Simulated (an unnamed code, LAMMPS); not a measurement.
# Liquid K2CO3 at 1100 K (96 atoms): from LDA to hybrid functionals, part 2 of 4

Wanted: a ladder of functionals for liquid K2CO3 at 1100 K (96 atoms) at one geometry.

unnamed code; Kohn-Sham DFT, PBE, PAW (set soft_2), plane waves.

The cell: 16 C, 48 O and 32 K. The starting topology of bonds comes from the classical model. Sampling is at Γ alone, for a cell whose shortest periodic width is 12 Å.

So far. Step 3 (Plane-wave single point): The r.m.s. force component of 2.3 eV/Å and the pressure of 3.4 GPa set the scale for the differences below.

## (4) Functional HSE06

HSE06 mixes in a quarter of exact exchange at short range, which counters self-interaction, at a higher cost.

This step: Kohn-Sham DFT, HSE06, PAW (set soft_2), plane waves (unnamed code).

input.yaml reads:

```yaml
crystal:
  lattice:
    - [12.39543, 0.0, 0.0]
    - [0.0, 12.39543, 0.0]
    - [0.0, 0.0, 12.39543]
  atoms:
    [... the 96 atom lines of step 3 ...]
kpoints:
  mp_grid: { grid: [1, 1, 1] }
hamiltonian:
  xc: hse06
scf:
  occupations: { method: fixed }
output:
  forces: true
  stress: true
  populations: true
  dos:
    method: { smearing: { sigma: 0.08 } }
    de: 0.1
    projected: { site_lists: { C: [C], K: [K], O: [O] } }
  eigenvalues: true
```

Started as:

```sh
dft run input.yaml --threads 6 --pin off --max-ram 102400MiB --backend cuda --events-out ev --progress --plain --runs-dir out
```

Log:

```text
Warning: output.stress: scf.convergence.dr2_threshold = 1e-7 eV (the SCF's general default) is looser than the 1.6e-9 eV advised for a printed stress (1e-10 eV for each atom of the cell: 96, of which 16 are counted). What an SCF threshold leaves in a stress goes as its square root, and in the free energy as the threshold itself, and one threshold admits the most on a small cell: [...]
Warning: output.stress: scf.exx.energy_threshold = 1e-6 eV is looser than the 1.6e-7 eV advised for a stress under a hybrid functional (1e-8 eV for each atom of the cell: 96, of which 16 are counted). Every SCF of the exchange loop can meet its threshold on dr2 while the loop round them stops early: [...]
[...]
davidson cushion auto → on  (no smearing: the cushion is to keep the highest requested band from converging to the state above it; pin scf.eigensolver.cushion to override)
[...]
GPU FFT provider: cuFFT
GPU libraries: cuBLAS 13.8.2, cuFFT 12.4.0, cuSOLVER 12.3.4
Crystal: 96 atoms, lattice volume = 1904.517 Å³
Basis set: ecut = 420 eV, 37385 PW (Γ), exchange–correlation on 180×180×180 points (8 copies of the dense FFT grid, shifted against one another)
Bands: 416, of which v1, the nominal top of the filled ones, is band 320 counted from 1 (319 counted from 0)
Symmetry: 1 space group operations
[...]
k-points: 1
[...]
GPU buffer pool allocated for 729000 grid points (all kernels)
[...]
SCF iter   1: F=—  HF=-80489.596234 eV  |F-HF|=—  |Δ(HF+E_count)|=         —  Δρ=2.45e-3  dr2=2.01e-1  ethr=1.77e-3  ⟨swp⟩=14.0  Hψ=2800  notcnv=0  reapply=1
[...]
iter 5 solved again at ethr=2.42e-8 eV; its pass at ethr=3.80e-7 eV (dr2=1.55e-4 eV) is discarded
SCF iter   5: F=-80489.642814 eV  HF=-80489.642700 eV  |F-HF|=1.14e-4  |Δ(HF+E_count)|=   1.20e-3  Δρ=1.11e-4  dr2=1.57e-4  ethr=2.42e-8  ⟨swp⟩=4.0  Hψ=2169  notcnv=0
SCF 1 stopped early in 5 iterations: F = -80489.642814 eV  dr2 = 1.57e-4
[...]
GPU FFT provider: cuFFT
GPU libraries: cuBLAS 13.8.2, cuFFT 12.4.0, cuSOLVER 12.3.4
[...]
GPU buffer pool allocated for 729000 grid points (all kernels)
[...]
Exchange kernel: α = 0.2500, screened, ω = 0.2079 Å⁻¹, Wigner–Seitz truncation, v(0) = 989.0244 eV·Å³, q-mesh 1×1×1, nearest image of the exchange supercell L = 12.40 Å, pair-density grid 60×60×60, without the augmentation charges, whose exchange is taken in its separable form (sized by the pseudopotential files, 81×81×81 at the most)
Frozen-core exchange: fock
SCF iter   1: F=—  HF=-80507.583339 eV  |F-HF|=—  |Δ(HF+E_count)|=         —  Δρ=7.24e-3  dr2=9.15e-1  ethr=2.46e-7  ⟨swp⟩=12.0  Hψ=3430  notcnv=0  reapply=1
[...]
SCF iter   6: F=—  HF=-80507.467847 eV  |F-HF|=—  |Δ(HF+E_count)|=   8.70e-3  Δρ=4.22e-4  dr2=2.89e-3  ethr=3.06e-8  ⟨swp⟩=6.0  Hψ=1694  notcnv=0
SCF iter   7: F=-80507.466930 eV  HF=-80507.466964 eV  |F-HF|=3.38e-5  |Δ(HF+E_count)|=   8.83e-4  Δρ=6.72e-5  dr2=6.58e-5  ethr=3.06e-8  ⟨swp⟩=4.0  Hψ=1492  notcnv=0
SCF 2 stopped early in 7 iterations: F = -80507.466930 eV  dr2 = 6.58e-5
  Residual-converged pass: ⟨swp⟩=4.0  Hψ=1201  notcnv=0  max |occ|·‖R‖ = 4.9e-6 eV (tolerance 6.7e-6 eV)  dr2=6.61e-5  dr2_onsite=2.79e-6  max |Δocc| = 0.0e0
[...]
hybrid outer 1: dexx = +2.265e-1 eV, tail = 3.15e-4 eV
GPU FFT provider: cuFFT
GPU libraries: cuBLAS 13.8.2, cuFFT 12.4.0, cuSOLVER 12.3.4
GPU buffer pool allocated for 729000 grid points (all kernels)
[...]
Frozen-core exchange: fock
SCF iter   1: F=—  HF=-80507.465388 eV  |F-HF|=—  |Δ(HF+E_count)|=         —  Δρ=6.50e-5  dr2=5.28e-5  ethr=2.46e-7  ⟨swp⟩=7.0  Hψ=1161  notcnv=0
[...]
SCF iter   5: F=—  HF=-80507.465378 eV  |F-HF|=—  |Δ(HF+E_count)|=   9.76e-8  Δρ=2.05e-6  dr2=4.55e-8  ethr=1.23e-11  ⟨swp⟩=13.0  Hψ=1617  notcnv=0
SCF iter   6: F=-80507.465378 eV  HF=-80507.465378 eV  |F-HF|=6.98e-10  |Δ(HF+E_count)|=   1.17e-8  Δρ=3.19e-7  dr2=2.07e-9  ethr=7.38e-12 (applied; sched 6.96e-12)  ⟨swp⟩=4.0  Hψ=1067  notcnv=0
SCF 3 converged in 6 iterations: F = -80507.465378 eV  dr2 = 2.07e-9
[...]
hybrid outer 2: dexx = +6.758e-6 eV, tail = 3.73e-8 eV, Δε = 4.14e-3 eV (about 5.24e-5 eV left of the loop's levels), ΔF = 1.05e-2 eV/Å (tail 6.30e-4)
the search or the solves at the SCF's close seem to have found levels that the self-consistency loop had missed (the run counts 1). By its estimate they hold under 1e-12 electrons; where the run keeps them, the occupations were computed again with them
hybrid SCF converged: 2 outer / 13 inner (+5 warm-up), last move |dexx| = 6.76e-6 eV, tail = 3.73e-8 eV
Stability not checked: this state was not tested for a lower state beside it, because the functional holds exact exchange (a hybrid, or Hartree-Fock), whose exchange loop this test does not read (fock_operator; see scf.lower_state_search)
Free energy (F): -80507.465379 eV
Frozen-core exchange: fock
[...]
Internal energy: -80507.465379 eV  (E = F + TS)
E sigma→0 (E₀):  -80507.465379 eV
Fermi energy:    2.684079 eV
[...]
Σ components = -80507.465379   (vs F -80507.465379, Δ=1.46e-11)
--- Forces (eV/Å), atoms counted from 1 ---
  atom   1  C      0.16612679     2.24116408    -3.40170997
  atom   2  O     -0.92043143     3.07808589     5.09165817
  atom   3  O      1.88654948     1.61320734    -1.52341421
  atom   4  O     -1.94681080    -6.45383382    -0.54944196
[...]
atom  96  K     -0.32394579    -0.01643039    -0.15783105
  max |Σ_I F_I| component: 2.68e-4 eV/Å
--- Stress (GPa, compression-positive) ---
        1.044350       0.404957      -0.745710
        0.404957       1.873211       0.666288
       -0.745712       0.666288       0.929194
  P = ⅓ Tr σ = 1.2823 GPa (12.823 kbar)
--- Band table (eV) ---
[...]
--- Löwdin populations: 96 sites ---
  site symbol       q [e]
     0      C      3.2845
     1      O      6.6816
     2      O      6.7240
[...]
95      K      8.1469
  spilling = 0.008148 (of n_electrons = 640.000000)
```

Run time: 52 s. Hardware: 1 × NVIDIA H100 80GB HBM3 with 6 threads of AMD EPYC 7R13 (Zen 3), shared host; peak memory 4.7 GiB.

That memory is the host's; the program planned up to 5.6 GiB on the GPU.

The program notes that the exchange threshold is loose for the stress and the SCF threshold is loose for the stress.

Forces differ from the reference by 417 meV/Å r.m.s., 18 % of their size; the pressure by -2.1 GPa and the gap by +1.4 eV.

Numbers from this run:

| Property | Result |
| --- | --- |
| free energy | -80507.4654 eV |
| free energy per atom | -838.6194 eV/atom |
| SCF cycles | 18 |
| pressure | 1.282 GPa |
| r.m.s. force component | 2.174 eV/Å |
| longest force | 12.8 eV/Å |
| Fermi energy | 2.684 eV |
| gap (highest filled to lowest empty level) | 2.747 eV |
| spilling of the projection | 0.008148 |

Length of the force by element and coordination:

| element | coordination | atoms | mean length of the force (eV/Å) | spread | least | most |
| --- | --- | --- | --- | --- | --- | --- |
| C | all | 16 | 4.89 | 2.53 | 1.50 | 9.87 |
| K | all | 32 | 0.583 | 0.299 | 0.161 | 1.55 |
| K | 2 | 1 | 0.562 | 0 | 0.562 | 0.562 |
| K | 3 | 3 | 0.959 | 0.418 | 0.6 | 1.55 |
| K | 4 | 3 | 0.518 | 0.155 | 0.361 | 0.728 |
| K | 5 | 5 | 0.685 | 0.402 | 0.341 | 1.45 |
| K | 6 | 10 | 0.474 | 0.216 | 0.161 | 0.879 |
| K | 7 | 7 | 0.564 | 0.222 | 0.355 | 0.999 |
| K | 8 | 3 | 0.516 | 0.0711 | 0.422 | 0.593 |
| O | all | 48 | 3.31 | 2.64 | 0.657 | 12.8 |
| O | 3 | 2 | 8.12 | 3.48 | 4.65 | 11.6 |
| O | 4 | 18 | 2.29 | 1.29 | 0.657 | 5.15 |
| O | 5 | 18 | 3.34 | 2.19 | 0.714 | 8.12 |
| O | 6 | 9 | 4.49 | 3.53 | 1.22 | 12.8 |
| O | 7 | 1 | 1.03 | 0 | 1.03 | 1.03 |

Löwdin charges by element and coordination (they lack the spilled electrons, 0.054 e an atom on average):

| element | coordination | atoms | mean charge (e) | spread | least | most |
| --- | --- | --- | --- | --- | --- | --- |
| C | all | 16 | 0.707 | 0.0227 | 0.666 | 0.743 |
| K | all | 32 | 0.858 | 0.012 | 0.829 | 0.883 |
| K | 2 | 1 | 0.882 | 0 | 0.882 | 0.882 |
| K | 3 | 3 | 0.869 | 0.0114 | 0.856 | 0.883 |
| K | 4 | 3 | 0.866 | 0.0096 | 0.853 | 0.876 |
| K | 5 | 5 | 0.856 | 0.0093 | 0.845 | 0.873 |
| K | 6 | 10 | 0.855 | 0.0076 | 0.840 | 0.867 |
| K | 7 | 7 | 0.86 | 0.0096 | 0.848 | 0.872 |
| K | 8 | 3 | 0.844 | 0.0114 | 0.829 | 0.856 |
| O | all | 48 | -0.699 | 0.0426 | -0.796 | -0.607 |
| O | 3 | 2 | -0.679 | 0.031 | -0.710 | -0.648 |
| O | 4 | 18 | -0.695 | 0.0406 | -0.796 | -0.641 |
| O | 5 | 18 | -0.698 | 0.0464 | -0.748 | -0.607 |
| O | 6 | 9 | -0.716 | 0.0374 | -0.762 | -0.640 |
| O | 7 | 1 | -0.678 | 0 | -0.678 | -0.678 |

States in the cell by windows of 1 eV, zero at the Fermi level; the larger projections on atomic orbitals stand beside the total:

| from (eV) | to (eV) | total | O p | K s | C p | O s | K p |
| --- | --- | --- | --- | --- | --- | --- | --- |
| -14 | -13 | 22.4 | 0.3 | 0.1 | 0.0 | 0.0 | 22.0 |
| -13 | -10 | 0.0 | 0.0 | 0.0 | 0.0 | 0.0 | 0.0 |
| -10 | -9 | 17.1 | 9.6 | 0.5 | 0.1 | 4.8 | 0.2 |
| -9 | -8 | 14.1 | 8.0 | 0.4 | 0.2 | 4.0 | 0.2 |
| -8 | -7 | 63.1 | 41.1 | 0.6 | 12.2 | 7.4 | 0.6 |
| -7 | -6 | 33.7 | 21.2 | 0.2 | 8.9 | 2.7 | 0.3 |
| -6 | -4 | 0.0 | 0.0 | 0.0 | 0.0 | 0.0 | 0.0 |
| -4 | -3 | 41.2 | 39.3 | 0.9 | 0.1 | 0.1 | 0.2 |
| -3 | -2 | 77.6 | 75.0 | 0.7 | 0.1 | 0.1 | 0.3 |
| -2 | -1 | 28.4 | 27.7 | 0.1 | 0.0 | 0.0 | 0.1 |
| -1 | 0 | 11.9 | 11.6 | 0.0 | 0.0 | 0.0 | 0.0 |
| 0 | 1 | 0.9 | 0.9 | 0.0 | 0.0 | 0.0 | 0.0 |
| 1 | 2 | 0.0 | 0.0 | 0.0 | 0.0 | 0.0 | 0.0 |
| 2 | 3 | 2.0 | 0.0 | 1.6 | 0.0 | 0.2 | 0.0 |
| 3 | 4 | 4.6 | 0.2 | 3.4 | 0.1 | 0.2 | 0.0 |
| 4 | 5 | 16.0 | 0.9 | 10.1 | 0.9 | 0.7 | 0.1 |

The curve was stored every 0.10 eV, coarse against its broadening of 0.08 eV, so these counts are rough.

With fixed occupations the program's Fermi level is the highest filled level; weight inside the gap is the broadening of levels at its edges.

Between -26 and -14 eV lie 265 more states.

The stored curve holds about 576 of the 640 electrons; the rest, give or take the few that broadening carries across the Fermi level, lie in deeper levels below its range.

The levels nearest the highest filled one (over half full), pooled over k-points and spins:

| level less the highest filled one (eV) | occupation |
| --- | --- |
| -0.912 | 2 |
| -0.833 | 2 |
| -0.802 | 2 |
| -0.666 | 2 |
| -0.155 | 2 |
| 0 | 2 |
| 2.75 | 0 |
| 3.40 | 0 |
| 3.70 | 0 |
| 4.04 | 0 |
| 4.22 | 0 |
| 4.41 | 0 |

## (5) Functional r2SCAN (500 eV)

The meta-GGA r2SCAN uses the kinetic energy density as well as the density and its gradient. Besides, the cutoff goes from 420 to 500 eV.

This step: Kohn-Sham DFT, r2SCAN, PAW (set soft_2), plane waves (unnamed code).

Changes to input.yaml since step 4:

```diff
@@ -10,3 +10,3 @@
 hamiltonian:
-  xc: hse06
+  xc: r2scan
 scf:
```

Log:

```text
[...]
GPU FFT provider: cuFFT
GPU libraries: cuBLAS 13.8.2, cuFFT 12.4.0, cuSOLVER 12.3.4
Crystal: 96 atoms, lattice volume = 1904.517 Å³
Basis set: ecut = 500 eV, 48489 PW (Γ), exchange–correlation on 384×384×384 points (64 copies of the dense FFT grid, shifted against one another)
Bands: 416, of which v1, the nominal top of the filled ones, is band 320 counted from 1 (319 counted from 0)
Symmetry: 1 space group operations
[...]
k-points: 1
[...]
GPU buffer pool allocated for 884736 grid points (all kernels)
GPU transforms: local potential: pruned to the plane-wave sphere, on 90×90×90; band sums: pruned to the plane-wave sphere, on 96×96×96
[...]
SCF iter   1: F=—  HF=-80709.856665 eV  |F-HF|=—  |Δ(HF+E_count)|=         —  Δρ=7.82e-3  dr2=1.17e0  dr2_τ=9.09e0  ethr=1.77e-3  ⟨swp⟩=5.0  Hψ=1474  notcnv=0  defer=94
[...]
SCF iter  10: F=—  HF=-80711.299507 eV  |F-HF|=—  |Δ(HF+E_count)|=   2.58e-6  Δρ=4.19e-6  dr2=3.48e-7  dr2_τ=4.02e-8  ethr=1.47e-10  ⟨swp⟩=3.0  Hψ=613  notcnv=0  defer=94
SCF iter  11: F=-80711.299508 eV  HF=-80711.299508 eV  |F-HF|=6.54e-8  |Δ(HF+E_count)|=   4.01e-7  Δρ=1.13e-6  dr2=3.01e-8  dr2_τ=2.94e-9  ethr=1.56e-11  ⟨swp⟩=16.0  Hψ=3046  notcnv=0
SCF 1 converged in 11 iterations: F = -80711.299508 eV  dr2 = 3.01e-8
[...]
SCF converged after 11 iterations
Free energy (F): -80711.299508 eV
[...]
Internal energy: -80711.299508 eV  (E = F + TS)
E sigma→0 (E₀):  -80711.299508 eV
Fermi energy:    3.529973 eV
[...]
Σ components = -80711.299508   (vs F -80711.299508, Δ=0.00e0)
--- Forces (eV/Å), atoms counted from 1 ---
  atom   1  C      0.24192765     2.18443912    -3.30303403
  atom   2  O     -1.04871751     3.27973819     5.40317175
  atom   3  O      2.12676597     1.83418692    -1.83868381
  atom   4  O     -2.10569228    -6.80493299    -0.63744742
[...]
atom  96  K     -0.32273696    -0.00960806    -0.14882688
  max |Σ_I F_I| component: 1.32e-4 eV/Å
--- Stress (GPa, compression-positive) ---
        1.322927       0.411824      -0.877189
        0.411824       1.997793       0.896737
       -0.877189       0.896737       1.012386
  P = ⅓ Tr σ = 1.4444 GPa (14.444 kbar)
--- Band table (eV) ---
[...]
--- Löwdin populations: 96 sites ---
  site symbol       q [e]
     0      C      3.2892
     1      O      6.6756
     2      O      6.7172
[...]
95      K      8.1513
  spilling = 0.008216 (of n_electrons = 640.000000)
```

Wall time 7 s (1 × NVIDIA H100 80GB HBM3 with 6 threads); peak memory 1.6 GiB; 9.7 s of CPU time.

That memory is the host's; the program planned up to 5.8 GiB on the GPU.

Forces differ from the reference by 228 meV/Å r.m.s., 10.0 % of their size; the pressure by -2.0 GPa and the gap by +0.57 eV.

## (6) Functional LDA

LDA has no gradient correction and tends to overbind.

This step: Kohn-Sham DFT, LDA, PAW (set soft_2), plane waves (unnamed code).

Changes to input.yaml since step 5:

```diff
@@ -10,3 +10,3 @@
 hamiltonian:
-  xc: r2scan
+  xc: lda
 scf:
```

Log:

```text
[...]
GPU FFT provider: cuFFT
GPU libraries: cuBLAS 13.8.2, cuFFT 12.4.0, cuSOLVER 12.3.4
Crystal: 96 atoms, lattice volume = 1904.517 Å³
Basis set: ecut = 420 eV, 37385 PW (Γ)
Bands: 416, of which v1, the nominal top of the filled ones, is band 320 counted from 1 (319 counted from 0)
Symmetry: 1 space group operations
[...]
k-points: 1
[...]
GPU buffer pool allocated for 729000 grid points (all kernels)
[...]
SCF iter   1: F=—  HF=-78448.093639 eV  |F-HF|=—  |Δ(HF+E_count)|=         —  Δρ=9.57e-3  dr2=1.54e0  ethr=1.77e-3  ⟨swp⟩=5.0  Hψ=1473  notcnv=0  defer=94
[...]
SCF iter  10: F=—  HF=-78447.657917 eV  |F-HF|=—  |Δ(HF+E_count)|=   1.34e-6  Δρ=3.75e-6  dr2=3.67e-7  ethr=4.25e-10  ⟨swp⟩=2.0  Hψ=613  notcnv=0  defer=92
SCF iter  11: F=-78447.657918 eV  HF=-78447.657918 eV  |F-HF|=4.77e-8  |Δ(HF+E_count)|=   3.38e-7  Δρ=1.55e-6  dr2=6.78e-8  ethr=1.56e-11  ⟨swp⟩=17.0  Hψ=2847  notcnv=0
SCF 1 converged in 11 iterations: F = -78447.657918 eV  dr2 = 6.78e-8
[...]
SCF converged after 11 iterations
Free energy (F): -78447.657918 eV
[...]
Internal energy: -78447.657918 eV  (E = F + TS)
E sigma→0 (E₀):  -78447.657918 eV
Fermi energy:    3.488976 eV
[...]
Σ components = -78447.657918   (vs F -78447.657918, Δ=0.00e0)
--- Forces (eV/Å), atoms counted from 1 ---
  atom   1  C      0.28738951     2.13747906    -3.17838986
  atom   2  O     -0.97760048     3.15237327     5.15586078
  atom   3  O      1.90827084     1.75304062    -1.75441875
  atom   4  O     -2.07576589    -6.51964406    -0.52669377
[...]
atom  96  K     -0.39179234     0.04837820    -0.30043366
  max |Σ_I F_I| component: 1.36e-4 eV/Å
--- Stress (GPa, compression-positive) ---
       -0.895570       0.347483      -0.795319
        0.347483       0.024766       0.780499
       -0.795319       0.780499      -1.167930
  P = ⅓ Tr σ = -0.6796 GPa (-6.796 kbar)
--- Band table (eV) ---
[...]
--- Löwdin populations: 96 sites ---
  site symbol       q [e]
     0      C      3.3572
     1      O      6.6313
     2      O      6.6724
[...]
95      K      8.1723
  spilling = 0.008864 (of n_electrons = 640.000000)
```

Elapsed: 4.6 s, on 1 × NVIDIA H100 80GB HBM3 with 6 threads; peak memory 1.2 GiB; 6.1 s of CPU time.

That memory is the host's; the program planned up to 5 GiB on the GPU.

Forces differ from the reference by 318 meV/Å r.m.s., 14 % of their size; the pressure by -4.1 GPa and the gap by -0.11 eV.

(Continued in part 3 of 4.)

[Logs are printed without paths, hosts, clocks, repeated set-up lines and the standing remarks that a program may print on its own settings, such as how far it seeks lower states.]

[Hosts, paths, dates, database ids (printed as entryN), source tags and the programs' standing remarks are cut or masked in the printed files.]
